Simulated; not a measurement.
# Al wire along [111], 12 atoms a period: bands by functional and under strain, part 2 of 3

Aim: is the Al wire along [111], 12 atoms a period a metal or a semiconductor?

DFT PBE, plane waves, PAW; relaxation of a wire's period (the session's first sound run).

So far. Step 2 (Relaxation of atoms and period): The cell's length comes to 6.456 Å with spin left out.

## Step 3: Bands of the perfect wire

This step: DFT PBE, plane waves, PAW; channels and complex bands of a perfect wire.

At the relaxed period the Bloch states of the perfect wire are found at each energy: those that move forward count the open channels, and those that decay describe how a disturbance dies away inside the wire itself. An energy step of 0.035 eV is under the 0.039 eV that the program asks for its thermal average at 300 K.

input.yaml reads:

```yaml
crystal:
  lattice:
    - [11.085, 0.0, 0.0]
    - [0.0, 11.748, 0.0]
    - [0.0, 0.0, 6.4559844478]
  atoms:
    - { symbol: Al, position: [0.352650873, 0.480387237, 0.042786408] }
    - { symbol: Al, position: [0.567486163, 0.34217796, 0.01849772] }
    - { symbol: Al, position: [0.487600729, 0.64309435, 0.328573245] }
    - { symbol: Al, position: [0.43953625, 0.399216331, 0.381091376] }
    - { symbol: Al, position: [0.673304108, 0.482165038, 0.280812462] }
    - { symbol: Al, position: [0.395994629, 0.562078553, 0.679248748] }
    - { symbol: Al, position: [0.386196698, 0.32556253, 0.744876882] }
    - { symbol: Al, position: [0.524223317, 0.762447916, 0.689895051] }
    - { symbol: Al, position: [0.622657621, 0.414813604, 0.654013038] }
    - { symbol: Al, position: [0.71307655, 0.635470957, 0.582062692] }
    - { symbol: Al, position: [0.373802051, 0.71922977, 0.991067649] }
    - { symbol: Al, position: [0.592362151, 0.584319614, 0.940408063] }
kpoints:
  mp_grid: { grid: [1, 1, 13] }
  band_path: { path: ["Γ", Z], npoints: 50 }
scf:
  occupations: { method: fermi_dirac, width: 0.05 }
hamiltonian:
  xc: pbe
output:
  transmission:
    e_range: [-2, 2]
    de: 0.035
    kmesh: [1, 1]
    reduced_basis: true
    leads: [[0, 0]]
  dos: { e_range: [-5, 4] }
  write_potential: true
  write_density: true
  volumetric_format: npy
  elf: true
```

Started as:

```console
> dft run input.yaml --threads 8 --pin off --max-ram 16384MiB --backend cpu --events-out ev --progress --plain --runs-dir out
```

Numbers of over 12 decimals in the logs are rounded to 6 here.

Output:

```text
[...]
Crystal: 12 atoms, lattice volume = 840.741 Å³
Basis set: ecut = 420 eV, 16435 PW (Γ)
Bands: 30, of which v1, the nominal top of the filled ones, is band 18 counted from 1 (17 counted from 0)
Symmetry: 1 space group operations
[...]
k-points: 7 of 13 (time reversal used)
[...]
SCF iter   1: F=—  HF=-6441.905219 eV  |F-HF|=—  |Δ(HF+E_count)|=         —  Δρ=2.30e-3  dr2=1.38e-1  ethr=1.77e-3  ⟨swp⟩=10.7  Hψ=1403  notcnv=0  defer=3
[...]
SCF iter   9: F=-6441.882559 eV  HF=-6441.882559 eV  |F-HF|=1.91e-8  |Δ(HF+E_count)|=   7.20e-7  Δρ=1.92e-6  dr2=9.74e-8  ethr=2.78e-10  ⟨swp⟩=16.3  Hψ=1137  notcnv=0
SCF 1 converged in 9 iterations: F = -6441.882559 eV  dr2 = 9.74e-8
[...]
NSCF: frozen V_eff on 51 k-points
transmission: 8 of 48 steps passed
transmission: 16 of 48 steps passed
[...]
transmission: 48 of 48 steps passed
WARN: The output density's exchange-correlation potential varies sharply where the density is thin. Do not read a vacuum level from v_tot or v_xc, or from such a field of the output density. On a cell that repeats whose density bears no net charge and no dipole along the vacuum's axis use v_es (v_loc + v_h of the components); under efield.dipole_correction with no amplitude use v_es + v_field, which holds any externa [...]
Second SCF, for the conductance: iteration 1, dr2 8.611e-5 eV
Second SCF, for the conductance: iteration 2, dr2 1.624e-5 eV
Second SCF, for the conductance: iteration 3, dr2 1.498e-5 eV
Second SCF, for the conductance: iteration 4, dr2 1.313e-6 eV
Second SCF, for the conductance: iteration 5, dr2 1.516e-7 eV
Second SCF, for the conductance: iteration 6, dr2 6.294e-8 eV
transmission: 8 of 48 steps passed
transmission: 16 of 48 steps passed
[...]
transmission: 48 of 48 steps passed
SCF converged after 9 iterations
Free energy (F): -6441.882559 eV
[...]
Internal energy: -6441.873762 eV  (E = F + TS)
E sigma→0 (E₀):  -6441.878161 eV
Entropy (-TS):   -0.008797 eV (-0.733 meV/atom)
Fermi energy:    -1.281771 eV
[...]
--- Band table (eV; the first three rows and the last of 7) ---
  k-point 0: bands = [... 14 lower, -2.2551, -2.0141, -1.7899, -1.5318, -1.1673, -1.0170, -0.7786, -0.1076, ... 8 higher]
  k-point 1: bands = [... 14 lower, -2.3434, -2.0063, -1.8191, -1.6369, -1.0625, -0.8280, -0.7247, -0.1196, ... 8 higher]
  k-point 2: bands = [... 14 lower, -2.4017, -2.0537, -1.8924, -1.7631, -0.7706, -0.6419, -0.4733, -0.1463, ... 8 higher]
  k-point 6: bands = [... 14 lower, -2.2990, -2.1259, -1.6322, -1.4423, -0.8352, -0.6895, -0.4193, 0.1303, ... 8 higher]
--- Transmission ---
  basis      : 1135 plane waves across, 8 finite elements along
  points     : 1, standing for a mesh of 1 x 1
  filling    : by a second SCF (6 iterations) under fermi_dirac of width 0.025852 eV on a mesh of 1 x 1 x 28, whose Fermi level is -1.293196 eV
  energies   : 115 from -2.000000 to 1.990000 eV about the Fermi level, 0.035000 eV apart; the leads are filled to 0.000000 eV, and channels, transmission and decay are at -0.005000 eV
  crystal 0  : Al12, at the sites [0, 0], period 6.4560 Å: whole cells are its period
    offset         : up to 0.0000 Å between an atom of the period and one for which it stands
    filled         : 0.0 meV over the level at which it is neutral
    channels       : 0.000000e0 a spin
    conductance    : 8.2551e11 S/m² at 300 K; may be off by some 0.8 % by where its bands' edges are placed, 0.0 % from the distance to neutral
    slowest decay  : 0.0493 /Å at (0.0000, 0.0000)
```

Run time: 1.8 min. Hardware: 8 threads of AMD EPYC 9R45, shared host; peak memory 2.8 GiB.

This step gave:

- energy at zero smearing: -6441.8782 eV
- channels at the energy nearest the Fermi level, one spin: 0
- conductance of the lead as this run defines it: 0.01387 G₀
- slowest decay in the lead at the energy nearest the Fermi level: 0.0493 Å⁻¹
- band gap: 0.2606 eV

Table of open channels of the lead, one spin by energy, zero at the Fermi level:

energy (eV), open channels of the lead, one spin and a bar:
```
    -2.00       1.00 ######
    -1.90       4.00 ########################
    -1.79       0.00 
    -1.69       1.00 ######
    -1.58       3.00 ##################
    -1.48       3.00 ##################
    -1.37       3.00 ##################
    -1.23       3.00 ##################
    -1.12       2.00 ############
    -1.02       2.00 ############
    -0.92       2.00 ############
    -0.81       3.00 ##################
    -0.70       4.00 ########################
    -0.60       2.00 ############
    -0.49       1.00 ######
    -0.39       3.00 ##################
    -0.28       2.00 ############
    -0.18       1.00 ######
    -0.07       0.00 
    -0.01       0.00 
     0.07       0.00 
     0.17       1.00 ######
     0.28       1.00 ######
     0.38       4.00 ########################
     0.48       4.00 ########################
     0.59       5.00 ##############################
     0.69       3.00 ##################
     0.80       3.00 ##################
     0.91       2.00 ############
     1.01       2.00 ############
     1.11       0.00 
     1.22       1.00 ######
     1.36       1.00 ######
     1.47       2.00 ############
     1.57       3.00 ##################
     1.68       3.00 ##################
     1.78       2.00 ############
     1.89       4.00 ########################
     1.99       2.00 ############
```

The slowest values at each energy, most degenerate partners merged, listed up to 1.5 1/Å. Im kz of the slowest decaying states against energy, zero at the Fermi level:

```tsv
energy (eV)	decay 1 (Å⁻¹)	decay 2 (Å⁻¹)	decay 3 (Å⁻¹)	decay 4 (Å⁻¹)
-2.0000	0.0116	0.0133	0.0310	0.557
-1.7550	0.018	0.0254	0.0354	0.479
-1.5100	0.0330	0.0502	0.380	0.472
-1.2650	0.0341	0.0352	0.235	0.349
-0.9850	0.0238	0.0572	0.176	0.432
-0.7400	0.00706	0.0363	0.165	0.234
-0.4950	0.00965	0.0136	0.0357	0.195
-0.2500	0.0537	0.0593	0.0619	0.148
-0.0050	0.0493	0.0554	0.0833	0.134
0.2400	0.0255	0.0285	0.121	0.140
0.4850	0.0520	0.102	0.161	0.330
0.7650	0.0652	0.0967	0.101	0.290
1.0100	0.0385	0.0611	0.0939	0.112
1.2550	0.0261	0.0628	0.0869	0.101
1.5000	0.0043	0.0363	0.100	0.179
1.7450	0.0208	0.0980	0.102	0.144
```

The electronic bands at the labelled points (eV, zero at the Fermi level):

```tsv
point	band 15	band 16	band 17	band 18	band 19	band 20	band 21	band 22
Γ	-0.97	-0.73	-0.51	-0.25	0.11	0.26	0.50	1.17
halfway	-1.08	-0.93	-0.73	-0.37	0.64	0.87	1.00	1.31
Z	-1.02	-0.86	-0.33	-0.15	0.50	0.58	0.88	1.41
```

Electrostatic potential energy in the cb plane at fractional x = 0.386, with atoms of Al within 0.2 Å of it. With pseudopotentials it is smooth inside the atoms' cores, unlike the true potential.

Values in eV, 13 rows by 16 columns, each cell a mean:
```
  3   3   3   3   3   3   3   3   3   3   3   3   3   3   3   3
  2   2   2   3   3   3   3   3   3   2   2   2   3   3   2   2
-10  -7  -1   1   2   3   3   2   2   2   1   1   1  -1  -5 -10
-10 -18  -9  -1   0   0   0   1   2   1   1   0  -1  -6 -17 -12
-12  -9  -3  -1  -3  -5  -3  -1  -1  -5  -9 -10  -7  -4  -8 -12
 -8  -8  -4  -1  -1  -1   0  -1  -7 -17 -12 -11 -18  -9  -3  -5
-16 -16 -16  -6  -2  -3  -4  -3  -3  -8 -12 -12 -10  -5  -7 -17
-12 -12  -8  -4 -10 -17 -18 -16  -7  -3  -5  -9  -9  -6  -5  -9
  1   1   1   0  -4 -10 -11  -8  -4  -7 -17 -12 -10 -17 -10  -1
  2   3   3   2   2   1   1   2   1  -2  -9 -13 -13 -11  -4   1
  3   3   3   3   3   3   3   3   3   2   1   1   1   1   2   2
  3   3   3   3   3   3   3   3   3   3   3   3   3   3   3   3
  3   3   3   3   3   3   3   3   3   3   3   3   3   3   3   3
```
Columns run along c (6.5 Å; values clipped at the 3rd and 97th percentile), rows up along b (11.7 Å). Atoms in or near the plane, at fractional coordinates: Al at (0.68, 0.56), Al at (0.74, 0.33), Al at (0.99, 0.72).

ELF in the cb plane at fractional x = 0.386, with atoms of Al within 0.2 Å of it. It is the smooth field of the valence electrons, not physical close to the nuclei.

Ten even steps from '0' (0.00) to '9' (0.91), each cell a mean:
```
000000000000000000
332100000011222233
765310000123445566
988631000124567889
999863111234578999
369986432233578974
338998544444567732
148997656666677741
567776567887677765
665555568972125776
655554567861204777
113776557885236774
004898656788777763
337999424777666776
657898325887434787
534688679997131487
422356789998232587
311124578999877997
210001346789999986
100000123567888763
000000001234555431
000000000001111000
000000000000000000
000000000000000000
```
Columns run along c (6.5 Å), rows up along b (11.7 Å). Atoms in or near the plane, at fractional coordinates: Al at (0.68, 0.56), Al at (0.74, 0.33), Al at (0.99, 0.72).

Valence density in the cb plane at fractional x = 0.386, with atoms of Al within 0.2 Å of it. It is the smooth field of the valence electrons, not physical close to the nuclei.

Values in e/Å³, 13 rows by 16 columns, each cell a mean:
```
0.00 0.00 0.00 0.00 0.00 0.00 0.00 0.00 0.00 0.00 0.00 0.00 0.00 0.00 0.00 0.00
0.03 0.03 0.02 0.01 0.01 0.00 0.00 0.00 0.01 0.01 0.02 0.02 0.03 0.03 0.04 0.04
0.14 0.13 0.10 0.06 0.04 0.03 0.02 0.02 0.03 0.04 0.05 0.08 0.11 0.14 0.17 0.16
0.09 0.16 0.22 0.17 0.12 0.09 0.07 0.06 0.07 0.08 0.10 0.13 0.17 0.23 0.19 0.10
0.18 0.20 0.20 0.18 0.15 0.13 0.13 0.14 0.16 0.18 0.17 0.19 0.22 0.24 0.23 0.19
0.21 0.19 0.17 0.15 0.13 0.13 0.14 0.17 0.22 0.18 0.10 0.09 0.17 0.25 0.25 0.23
0.11 0.12 0.20 0.24 0.21 0.17 0.16 0.18 0.21 0.23 0.20 0.20 0.23 0.25 0.26 0.20
0.18 0.18 0.23 0.27 0.26 0.18 0.14 0.18 0.22 0.23 0.22 0.21 0.21 0.24 0.25 0.23
0.12 0.09 0.09 0.11 0.13 0.14 0.15 0.19 0.23 0.26 0.20 0.10 0.09 0.16 0.22 0.17
0.04 0.03 0.02 0.02 0.03 0.04 0.05 0.07 0.09 0.13 0.15 0.14 0.13 0.15 0.13 0.08
0.01 0.01 0.00 0.00 0.00 0.01 0.01 0.01 0.02 0.02 0.04 0.04 0.05 0.04 0.03 0.02
0.00 0.00 0.00 0.00 0.00 0.00 0.00 0.00 0.00 0.00 0.00 0.00 0.00 0.00 0.00 0.00
0.00 0.00 0.00 0.00 0.00 0.00 0.00 0.00 0.00 0.00 0.00 0.00 0.00 0.00 0.00 0.00
```
Columns run along c (6.5 Å), rows up along b (11.7 Å). Atoms in or near the plane, at fractional coordinates: Al at (0.68, 0.56), Al at (0.74, 0.33), Al at (0.99, 0.72).

By hand: the program gives 8.2551 × 10^11 S/m² over the cell's cross-section of 130.23 Å² = 1.302 × 10^-18 m², so one cell conducts 1.075 × 10^-6 S. Divided by G0 = 2e²/h = 7.748 × 10^-5 S this is 0.0139 G0, a resistance of 930 kΩ.

At the computed energy nearest the Fermi level there are 0 channels a spin, and the thermal average gives 0.0139 G₀; the gap is 0.26 eV.

## Step 4: Another level of theory, level LDA, cutoff 420 eV

This step: DFT LDA, plane waves, PAW; bands of a perfect wire at the PBE geometry.

The atoms stay at the PBE geometry and the functional changes. At fixed atoms LDA and the gradient-corrected functionals usually give like bands; this run checks that. Against the first PBE run of this kind, the mesh along the wire has 10 points against 13.

Edit input.yaml of step 3 so:

```diff
@@ -19,3 +19,3 @@
 kpoints:
-  mp_grid: { grid: [1, 1, 13] }
+  mp_grid: { grid: [1, 1, 10] }
   band_path: { path: ["Γ", Z], npoints: 50 }
@@ -24,14 +24,2 @@
 hamiltonian:
-  xc: pbe
-output:
-  transmission:
-    e_range: [-2, 2]
-    de: 0.035
-    kmesh: [1, 1]
-    reduced_basis: true
-    leads: [[0, 0]]
-  dos: { e_range: [-5, 4] }
-  write_potential: true
-  write_density: true
-  volumetric_format: npy
-  elf: true
+  xc: lda
```

Output:

```text
[...]
Crystal: 12 atoms, lattice volume = 840.741 Å³
Basis set: ecut = 420 eV, 16435 PW (Γ)
Bands: 30, of which v1, the nominal top of the filled ones, is band 18 counted from 1 (17 counted from 0)
Symmetry: 1 space group operations
[...]
k-points: 6 of 10 (time reversal used)
[...]
SCF iter   1: F=—  HF=-6144.986943 eV  |F-HF|=—  |Δ(HF+E_count)|=         —  Δρ=2.67e-3  dr2=1.47e-1  ethr=1.77e-3  ⟨swp⟩=11.7  Hψ=1217  notcnv=0  defer=2
[...]
SCF iter  10: F=-6144.951305 eV  HF=-6144.951305 eV  |F-HF|=3.57e-10  |Δ(HF+E_count)|=   5.96e-8  Δρ=6.73e-7  dr2=1.68e-8  ethr=2.78e-10  ⟨swp⟩=16.8  Hψ=727  notcnv=0
SCF 1 converged in 10 iterations: F = -6144.951305 eV  dr2 = 1.68e-8
[...]
SCF converged after 10 iterations
Free energy (F): -6144.951305 eV
[...]
Internal energy: -6144.942061 eV  (E = F + TS)
E sigma→0 (E₀):  -6144.946683 eV
Entropy (-TS):   -0.009244 eV (-0.770 meV/atom)
Fermi energy:    -1.422561 eV
[...]
--- Band table (eV; the first three rows and the last of 6) ---
  k-point 0: bands = [... 14 lower, -2.3953, -2.1435, -1.9174, -1.6601, -1.3074, -1.1630, -0.9205, -0.2537, ... 8 higher]
  k-point 1: bands = [... 14 lower, -2.5051, -2.1535, -1.9481, -1.8312, -1.1218, -0.8955, -0.8214, -0.2738, ... 8 higher]
  k-point 2: bands = [... 14 lower, -2.5164, -2.2156, -2.1583, -1.8537, -0.8080, -0.6517, -0.4641, -0.2579, ... 8 higher]
  k-point 5: bands = [... 14 lower, -2.4255, -2.2812, -1.7410, -1.5649, -0.9257, -0.8595, -0.5556, -0.0494, ... 8 higher]
```

Run time: 3.4 s. Hardware: 8 threads; peak memory 1.8 GiB.

This step gave:

```
energy at zero smearing : -6144.9467 eV
band gap                : 0.2575 eV
```

The electronic bands at the labelled points (eV, zero at the Fermi level):

```tsv
point	band 15	band 16	band 17	band 18	band 19	band 20	band 21	band 22
Γ	-0.97	-0.72	-0.49	-0.24	0.12	0.26	0.50	1.17
halfway	-1.07	-0.92	-0.72	-0.37	0.64	0.87	1.00	1.31
Z	-1.00	-0.86	-0.32	-0.14	0.50	0.56	0.87	1.37
```

The gap is 0.258 eV, against 0.261 eV under PBE at the relaxed period.

## Step 5: Another level of theory, level PBEsol, cutoff 420 eV

This step: DFT PBEsol, plane waves, PAW; bands of a perfect wire at the PBE geometry.

The atoms stay at the PBE geometry and the functional changes. At fixed atoms LDA and the gradient-corrected functionals usually give like bands; this run checks that. Against the first PBE run of this kind, the mesh along the wire has 10 points against 13.

Edit input.yaml of step 4 so:

```diff
@@ -24,2 +24,2 @@
 hamiltonian:
-  xc: lda
+  xc: pbesol
```

Output:

```text
[...]
Crystal: 12 atoms, lattice volume = 840.741 Å³
Basis set: ecut = 420 eV, 16435 PW (Γ)
Bands: 30, of which v1, the nominal top of the filled ones, is band 18 counted from 1 (17 counted from 0)
Symmetry: 1 space group operations
[...]
k-points: 6 of 10 (time reversal used)
[...]
--- Band table (eV; the first three rows and the last of 6) ---
  k-point 0: bands = [... 14 lower, -2.2800, -2.0395, -1.8168, -1.5624, -1.2000, -1.0515, -0.8095, -0.1270, ... 8 higher]
  k-point 1: bands = [... 14 lower, -2.4044, -2.0477, -1.8376, -1.7341, -1.0144, -0.7809, -0.7109, -0.1493, ... 8 higher]
  k-point 2: bands = [... 14 lower, -2.4152, -2.1171, -2.0531, -1.7405, -0.6894, -0.5430, -0.3487, -0.1406, ... 8 higher]
  k-point 5: bands = [... 14 lower, -2.3226, -2.1636, -1.6288, -1.4528, -0.8121, -0.7347, -0.4388, 0.0955, ... 8 higher]
[key lines of the parts left out:]
SCF converged after 10 iterations
Free energy (F): -6285.087528 eV
Fermi energy:    -1.312047 eV
```

Elapsed: 3.5 s, on 8 threads; peak memory 1.8 GiB; 27 s of CPU time.

Electronic bands along the path, in eV, zero at the Fermi level:

```tsv
point	band 15	band 16	band 17	band 18	band 19	band 20	band 21	band 22
Γ	-0.97	-0.73	-0.50	-0.25	0.11	0.26	0.50	1.19
halfway	-1.07	-0.93	-0.72	-0.37	0.64	0.87	1.01	1.32
Z	-1.01	-0.85	-0.32	-0.14	0.50	0.58	0.87	1.41
```

The gap is 0.253 eV, against 0.261 eV under PBE at the relaxed period.

## Step 6: Levels at the same atoms, level r2SCAN, cutoff 500 eV

This step: DFT r2SCAN, plane waves, PAW; bands of a perfect wire at the PBE geometry.

The atoms stay at the PBE geometry and the functional changes. r2SCAN also reads the kinetic-energy density; it often gives larger moments and wider gaps than PBE, at a higher cost. Against the first PBE run of this kind, the cutoff is 500 eV against 420 and the mesh along the wire has 10 points against 13.

Edit input.yaml of step 5 so:

```diff
@@ -24,2 +24,2 @@
 hamiltonian:
-  xc: pbesol
+  xc: r2scan
```

Output:

```text
[...]
Crystal: 12 atoms, lattice volume = 840.741 Å³
Basis set: ecut = 500 eV, 21373 PW (Γ), exchange–correlation on 324×360×192 points (64 copies of the dense FFT grid, shifted against one another)
Bands: 30, of which v1, the nominal top of the filled ones, is band 18 counted from 1 (17 counted from 0)
Symmetry: 1 space group operations
[...]
k-points: 6 of 10 (time reversal used)
[...]
--- Band table (eV; the first three rows and the last of 6) ---
  k-point 0: bands = [... 14 lower, -2.3613, -2.1353, -1.9126, -1.6417, -1.2131, -1.0457, -0.8017, -0.0515, ... 8 higher]
  k-point 1: bands = [... 14 lower, -2.5339, -2.1387, -1.9119, -1.8225, -1.0198, -0.7602, -0.7013, -0.0774, ... 8 higher]
  k-point 2: bands = [... 14 lower, -2.5500, -2.2276, -2.1428, -1.8018, -0.6658, -0.5291, -0.3094, -0.0767, ... 8 higher]
  k-point 5: bands = [... 14 lower, -2.4526, -2.2386, -1.6975, -1.4958, -0.8114, -0.6919, -0.3972, 0.2431, ... 8 higher]
[key lines of the parts left out:]
SCF converged after 10 iterations
Free energy (F): -6475.982041 eV
Fermi energy:    -1.338585 eV
```

Wall time 7.6 s (8 threads); peak memory 3.2 GiB; 58 s of CPU time.

The electronic bands at the labelled points (eV, zero at the Fermi level):

```tsv
point	band 15	band 16	band 17	band 18	band 19	band 20	band 21	band 22
Γ	-1.02	-0.80	-0.57	-0.30	0.13	0.29	0.54	1.29
halfway	-1.17	-1.02	-0.79	-0.40	0.70	0.92	1.08	1.41
Z	-1.11	-0.90	-0.36	-0.16	0.53	0.65	0.94	1.58
```

The gap is 0.283 eV, against 0.261 eV under PBE at the relaxed period.

## Step 7: The series together

Times are for 8 threads of AMD EPYC 9R45, shared host. The series side by side:

```tsv
no.	level	band gap (eV)	time	memory (GiB)
1	LDA	0.2575	3.4 s	1.8
2	PBEsol	0.2528	3.5 s	1.8
3	r2SCAN	0.2826	7.6 s	3.2
```

[end of part 2 of 3]

[Logs are printed without paths, hosts, clocks, repeated set-up lines and the standing remarks that a program may print on its own settings, such as how far it seeks lower states.]

[Hosts, paths, dates, database ids (printed as entryN), source tags and the programs' standing remarks are cut or masked in the printed files.]
